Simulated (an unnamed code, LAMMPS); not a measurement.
# Zn2+ FSI- in sulfolane and diethyl carbonate, from a frame at 350 K (184 atoms): geometry optimisation, part 3 of 4

How does Zn2+ FSI- in sulfolane and diethyl carbonate, from a frame at 350 K (184 atoms) relax, and what do bonds, charges and levels look like afterwards?

unnamed code; Kohn-Sham DFT, PBE+D4, PAW (set soft_2), plane waves.

The cell: 45 C, 33 O, 90 H, 9 S, 2 N, 4 F and 1 Zn. The network of contacts between molecules at the start is that of the classical potential that made the cell. Sampling is at Γ alone, for a cell whose shortest periodic width is 12 Å.

So far. Step 4 (Cell and atoms relaxed): The relaxation changed the energy by -62.1 meV/atom, and atoms moved by 0.74 Å r.m.s., 2.3 Å at most.

**6. Single point at the relaxed geometry**

One more single point at the end of the walk gives the fuller output and checks the residual forces.

input.yaml

```yaml
crystal:
  lattice:
    - [12.51431, 0.24997, 0.10714]
    - [0.24997, 12.15334, -0.05706]
    - [0.10714, -0.05706, 12.50388]
  atoms:
    - { symbol: C, position: [0.40866, 0.98663, 0.78408] }
    - { symbol: C, position: [0.48403, 0.89176, 0.814] }
    - { symbol: O, position: [0.59216, 0.92941, 0.82674] }
    - { symbol: C, position: [0.62353, 0.94626, 0.92775] }
    - { symbol: O, position: [0.57176, 0.93194, 0.00916] }
    - { symbol: O, position: [0.72383, 0.98294, 0.92175] }
    - { symbol: C, position: [0.77401, 0.00193, 0.02423] }
    - { symbol: C, position: [0.81482, 0.89555, 0.07366] }
    - { symbol: H, position: [0.39659, 0.04666, 0.84974] }
    - { symbol: H, position: [0.3302, 0.95551, 0.76446] }
    - { symbol: H, position: [0.4382, 0.02777, 0.71235] }
    - { symbol: H, position: [0.49169, 0.83039, 0.74953] }
    - { symbol: H, position: [0.45969, 0.85222, 0.88839] }
    - { symbol: H, position: [0.84006, 0.05504, 0.00433] }
    - { symbol: H, position: [0.7164, 0.04634, 0.07744] }
    - { symbol: H, position: [0.74831, 0.84302, 0.0936] }
    - { symbol: H, position: [0.85729, 0.91405, 0.14727] }
    - { symbol: H, position: [0.87096, 0.85135, 0.01851] }
    - { symbol: C, position: [0.00624, 0.65392, 0.47384] }
    - { symbol: C, position: [0.97338, 0.53639, 0.4583] }
    - { symbol: O, position: [0.88075, 0.53251, 0.39105] }
    - { symbol: C, position: [0.90212, 0.5121, 0.28661] }
    - { symbol: O, position: [0.99056, 0.49487, 0.24601] }
    - { symbol: O, position: [0.80852, 0.51488, 0.23643] }
    - { symbol: C, position: [0.81353, 0.48105, 0.12469] }
    - { symbol: C, position: [0.85212, 0.5707, 0.05225] }
    - { symbol: H, position: [0.94164, 0.70497, 0.51137] }
    - { symbol: H, position: [0.02792, 0.69123, 0.39736] }
    - { symbol: H, position: [0.07577, 0.65553, 0.52608] }
    - { symbol: H, position: [0.94806, 0.49937, 0.53382] }
    - { symbol: H, position: [0.03795, 0.48442, 0.42172] }
    - { symbol: H, position: [0.86389, 0.40535, 0.1172] }
    [... 146 atom lines left out ...]
    - { symbol: F, position: [0.74482, 0.1832, 0.40583] }
    - { symbol: S, position: [0.00292, 0.00324, 0.35307] }
    - { symbol: O, position: [0.00224, 0.89568, 0.30426] }
    - { symbol: O, position: [0.0901, 0.07534, 0.32615] }
    - { symbol: F, position: [0.0228, 0.97767, 0.47813] }
    - { symbol: Zn, position: [0.25943, 0.04673, 0.28481] }
kpoints:
  mp_grid: { grid: [1, 1, 1] }
hamiltonian:
  xc: pbe
  dispersion: d4
scf:
  occupations: { method: fixed }
output:
  forces: true
  stress: true
  populations: intrinsic
  dos:
    method: { smearing: { sigma: 0.08 } }
    de: 0.1
    projected: { site_lists: { C: [C], F: [F], H: [H], "N": ["N"], O: [O] } }
  eigenvalues: true
  write_density: true
  write_potential: true
  volumetric_format: npy
```

Run with:

```console
$ dft run input.yaml --threads 4 --pin off --max-ram 8192MiB --backend cpu --events-out ev --progress --plain --runs-dir out
```

Numbers of over 12 decimals in the logs are rounded to 6 here.

Output:

```text
[...]
Crystal: 184 atoms, lattice volume = 1900.759 Å³
Basis set: ecut = 420 eV, 37141 PW (Γ), exchange–correlation on 180×180×180 points (8 copies of the dense FFT grid, shifted against one another)
Bands: 470, of which v1, the nominal top of the filled ones, is band 286 counted from 1 (285 counted from 0)
Symmetry: 1 space group operations
[...]
k-points: 1
[...]
SCF iter   1: F=—  HF=-46889.860782 eV  |F-HF|=—  |Δ(HF+E_count)|=         —  Δρ=5.44e-3  dr2=8.26e-1  ethr=1.77e-3  ⟨swp⟩=5.0  Hψ=1837  notcnv=0  defer=180
[...]
SCF iter  10: F=-46889.597632 eV  HF=-46889.597632 eV  |F-HF|=2.65e-8  |Δ(HF+E_count)|=   1.39e-7  Δρ=2.18e-6  dr2=8.50e-8  ethr=1.75e-11  ⟨swp⟩=22.0  Hψ=4614  notcnv=0
SCF 1 converged in 10 iterations: F = -46889.597632 eV  dr2 = 8.50e-8
[...]
WARN: The input density's exchange-correlation potential varies sharply where the density is thin. Do not read a vacuum level from v_tot or v_xc, or from such a field of the output density. On a cell that repeats whose density bears no net charge and no dipole along the vacuum's axis use v_es (v_loc + v_h of the components); [...]
SCF converged after 10 iterations
Free energy (F): -46889.597632 eV
[...]
Internal energy: -46889.597632 eV  (E = F + TS)
E sigma→0 (E₀):  -46889.597632 eV
Fermi energy:    -0.479403 eV
[...]
--- Forces (eV/Å), atoms counted from 1 ---
  atom   1  C      0.00290079     0.00051414    -0.00067418
  atom   2  C     -0.00043010    -0.00076475     0.00038740
  atom   3  O      0.00008804    -0.00189670     0.00302063
  atom   4  C     -0.00829517     0.00577926    -0.00433362
  atom   5  O      0.00214732    -0.00298180    -0.00073456
  atom   6  O      0.00307092     0.00213819     0.00064335
  atom   7  C      0.00131963    -0.00056347     0.00428252
  atom   8  C     -0.00344760    -0.00054097    -0.00076652
  atom   9  H     -0.00084936    -0.00061191    -0.00102240
  atom  10  H      0.00060701     0.00065348     0.00015007
  atom  11  H     -0.00065302    -0.00051911     0.00177330
  atom  12  H     -0.00058298    -0.00005754     0.00022201
  atom  13  H      0.00057301     0.00114147    -0.00004906
  atom  14  H     -0.00088278    -0.00121589    -0.00115262
[...]
atom 183  F      0.00308619    -0.00172919    -0.00288855
  atom 184  Zn    -0.00553227     0.00418226     0.00098524
  max |Σ_I F_I| component: 2.62e-4 eV/Å
--- Stress (GPa, compression-positive) ---
        0.008907       0.013777       0.006028
        0.013777      -0.008457      -0.006216
        0.006028      -0.006216       0.000898
  P = ⅓ Tr σ = 0.0004 GPa (0.004 kbar)
--- Band table (eV) ---
[...]
--- intrinsic populations: 184 sites ---
  site symbol       q [e]
     0      C      4.5245
     1      C      4.1196
     2      O      6.3364
[...]
183     Zn     10.4747
  spilling = -0.000000 (of n_electrons = 572.000000)
```

It took 19 s on 4 threads of Intel Xeon 6975P-C (Granite Rapids), shared host; peak memory 3 GiB.

The program notes that the exchange-correlation potential is rough where the density is thin.

Numbers from this run:

```
free energy                                      : -46889.5976 eV
free energy per atom                             : -254.8348 eV/atom
SCF cycles                                       : 10
pressure                                         : 0.0004495 GPa
r.m.s. force component                           : 0.00272 eV/Å
longest force                                    : 0.01702 eV/Å
Fermi energy                                     : -0.4794 eV
gap (highest filled to lowest empty level) : 5.27 eV
```

Intrinsic-atomic-orbital charges by element and coordination:

```
element  coordination  atoms  mean charge (e)  spread   least     most
      C           all     45           -0.259   0.365  -0.548    0.683
      C             3      5            0.663  0.0119   0.646    0.683
      C             4     40           -0.374   0.174  -0.548  -0.0977
      F           all      4           -0.483  0.0052  -0.489   -0.475
      H           all     90            0.188   0.017   0.162    0.231
      N           all      2            -1.06   0.006   -1.06    -1.05
      O           all     33           -0.672   0.260  -0.960   -0.317
      O             1     17           -0.801   0.152  -0.922   -0.508
      O             2     16           -0.534   0.279  -0.960   -0.317
      S           all      9             2.16   0.171    2.00     2.36
     Zn           all      1             1.53       0    1.53     1.53
```

States in the cell by windows of 1 eV, zero at the Fermi level; the larger projections on atomic orbitals stand beside the total:

```
from (eV)  to (eV)  total   O p   C p   H s  F p   C s
      -14      -13    5.7   1.1   0.4   1.1  0.0   3.0
      -13      -12   21.3   1.5   1.9   4.8  0.0  11.7
      -12      -11   14.7   0.5   1.7   1.8  0.4   4.3
      -11      -10    9.2   1.7   1.7   1.8  0.0   3.1
      -10       -9    8.4   1.6   1.2   1.6  0.7   2.2
       -9       -8   25.4   2.9   5.6   5.5  1.0   6.2
       -8       -7   22.0   4.4   5.2   3.3  1.7   2.4
       -7       -6   32.8  10.3  10.5   3.2  1.1   0.6
       -6       -5   42.8  15.0  13.3   4.3  1.6   0.5
       -5       -4   62.8  13.1  22.2   8.4  6.8   0.7
       -4       -3   53.8  13.5  20.2   8.0  5.4   0.3
       -3       -2   73.8  19.1  33.9  15.0  1.3   0.3
       -2       -1   59.8  34.1  11.7   8.8  1.2   0.2
       -1        0   49.5  35.5   6.3   2.3  0.4   0.2
        0        1    1.9   1.3   0.4   0.1  0.0   0.0
        1        5    0.0   0.0   0.0   0.0  0.0   0.0
```

The curve was stored every 0.10 eV, coarse against its broadening of 0.08 eV, so these counts are rough.

With fixed occupations the program's Fermi level is the highest filled level; weight inside the gap is the broadening of levels at its edges.

Between -25 and -14 eV lie 88 more states.

Not all projections were asked for or kept, so they needn't add up to the total.

The levels nearest the highest filled one (over half full), pooled over k-points and spins:

```
level less the highest filled one (eV)  occupation
                                -0.248           2
                                -0.222           2
                                -0.204           2
                                -0.169           2
                               -0.0374           2
                                     0           2
                                  5.27           0
                                  5.46           0
                                  5.59           0
                                  5.78           0
                                  5.97           0
                                  6.01           0
```

Electrostatic potential energy in the ab plane at fractional z = 0.287, with atoms of C and H and N and S and F and O and Zn within 0.2 Å of it. With pseudopotentials it is smooth inside the atoms' cores, unlike the true potential.

Ten even steps from '0' (-38 eV) to '9' (7 eV), each cell a mean:
```
56899998667899999999999998999999986
14899999999999999975899998899999972
02899999999999999975899988999999971
57999999999999999999899988899999996
99999999997569999999999984389999999
99999999982016999999999997789999999
99999999995237999999999999999999999
99999999998646899999999999999999999
99999998887402589999999999999999999
99999987325656789999999999999988899
99999986204889999999999999998742368
48999998767899999999999999975510022
58999999987899999999999999998852254
99999999999999987557899999999998899
99999999999999861001532499999999999
99999999999999850100300179999999999
99999999999999973113764699999843699
99999999999999951148999999999600289
99999999999999940038999999999843599
99999999999999974368999999999988999
99999998878999987678999999999999999
98536885223789888788989999999999999
77535872000488558999999999999998887
46789984101589889999999999999999875
```
Columns run along a (12.5 Å; values clipped at the 3rd and 97th percentile), rows up along b (12.2 Å). Atoms in or near the plane, at fractional coordinates: C at (0.90, 0.51), H at (0.74, 0.80), N at (0.48, 0.23), S at (0.51, 0.36), F at (0.63, 0.35), O at (0.89, 0.26), Zn at (0.26, 0.05).

Valence density in the ab plane at fractional z = 0.287, with atoms of C and H and N and S and F and O and Zn within 0.2 Å of it. It is the smooth field of the valence electrons, not physical close to the nuclei.

Values in e/Å³, 13 rows by 16 columns, each cell a mean:
```
 1  0  0  0  0  0  0  0  0  0  0  0  0  0  0  1
 3  0  0  0  0  0  0  0  0  0  0  0  0  0  0  2
 0  0  0  0  1  2  0  0  0  0  0  1  0  0  0  0
 0  0  0  0  1  2  0  0  0  0  0  0  0  0  0  0
 0  0  0  0  0  1  1  0  0  0  0  0  0  0  0  0
 0  0  0  1  1  1  0  0  0  0  0  0  0  1  1  1
 1  0  0  0  1  0  0  0  0  0  0  0  1  1  1  2
 0  0  0  0  0  0  0  1  1  1  1  0  0  0  0  0
 0  0  0  0  0  0  0  1  1  2  5  0  0  0  1  0
 0  0  0  0  0  0  0  2  1  0  0  0  0  2  4  0
 0  0  0  0  0  0  0  2  1  0  0  0  0  0  1  0
 0  1  0  1  2  0  0  1  0  0  0  0  0  0  0  0
 1  1  0  3 14  1  1  1  0  0  0  0  0  0  0  0
```
Columns run along a (12.5 Å), rows up along b (12.2 Å). Atoms in or near the plane, at fractional coordinates: C at (0.90, 0.51), H at (0.74, 0.80), N at (0.48, 0.23), S at (0.51, 0.36), F at (0.63, 0.35), O at (0.89, 0.26), Zn at (0.26, 0.05).

Mean intrinsic-atomic-orbital charges: C -0.26, F -0.48, H +0.19, N -1.06, O -0.67, S +2.16 e.

Local excerpt of 13 atoms (numbers count through the whole input) about Zn184, the only Zn atom; x, y, z are measured from there.

```
 atom      x      y      z  distance (Å)  bonds  intrinsic-atomic-orbital charge (e)
Zn184   0.00   0.00   0.00          0.00      6                                 1.53
 O121   0.40   1.27   1.55          2.04      2                                -0.94
 O153  -0.44  -1.34  -1.48          2.05      2                                -0.96
  O77   0.11  -1.60   1.33          2.08      2                                -0.57
 O169   2.05   0.08  -0.56          2.13      2                                -0.92
 O136  -0.23   1.77  -1.19          2.15      2                                -0.95
 O182  -2.11   0.30   0.50          2.19      2                                -0.93
  C76   0.32  -2.81   1.39          3.16      3                                 0.68
 S167   2.89   1.22  -0.91          3.27      4                                 2.36
 S152  -1.49  -1.65  -2.48          3.33      4                                 2.01
 S122   0.02   1.60   2.93          3.34      4                                 2.02
 S137  -0.51   2.06  -2.62          3.37      4                                 2.01
 S180  -3.21  -0.60   0.83          3.37      4                                 2.35
```

The column of bonds counts only the pairs H-C within 1.34 Å, C-C within 1.85 Å, C-O within 1.73 Å, C-S within 2.21 Å, O-S within 1.88 Å, O-Zn within 2.50 Å, S-F within 1.98 Å, S-N within 2.02 Å; other neighbours, such as metal atoms beside each other in a compound, aren't counted, and periodic images can show an atom twice.

(Continued in part 4 of 4.)

[Logs are printed without paths, hosts, clocks, repeated set-up lines and the standing remarks that a program may print on its own settings, such as how far it seeks lower states.]

[Hosts, paths, dates, database ids (printed as entryN), source tags and the programs' standing remarks are cut or masked in the printed files.]
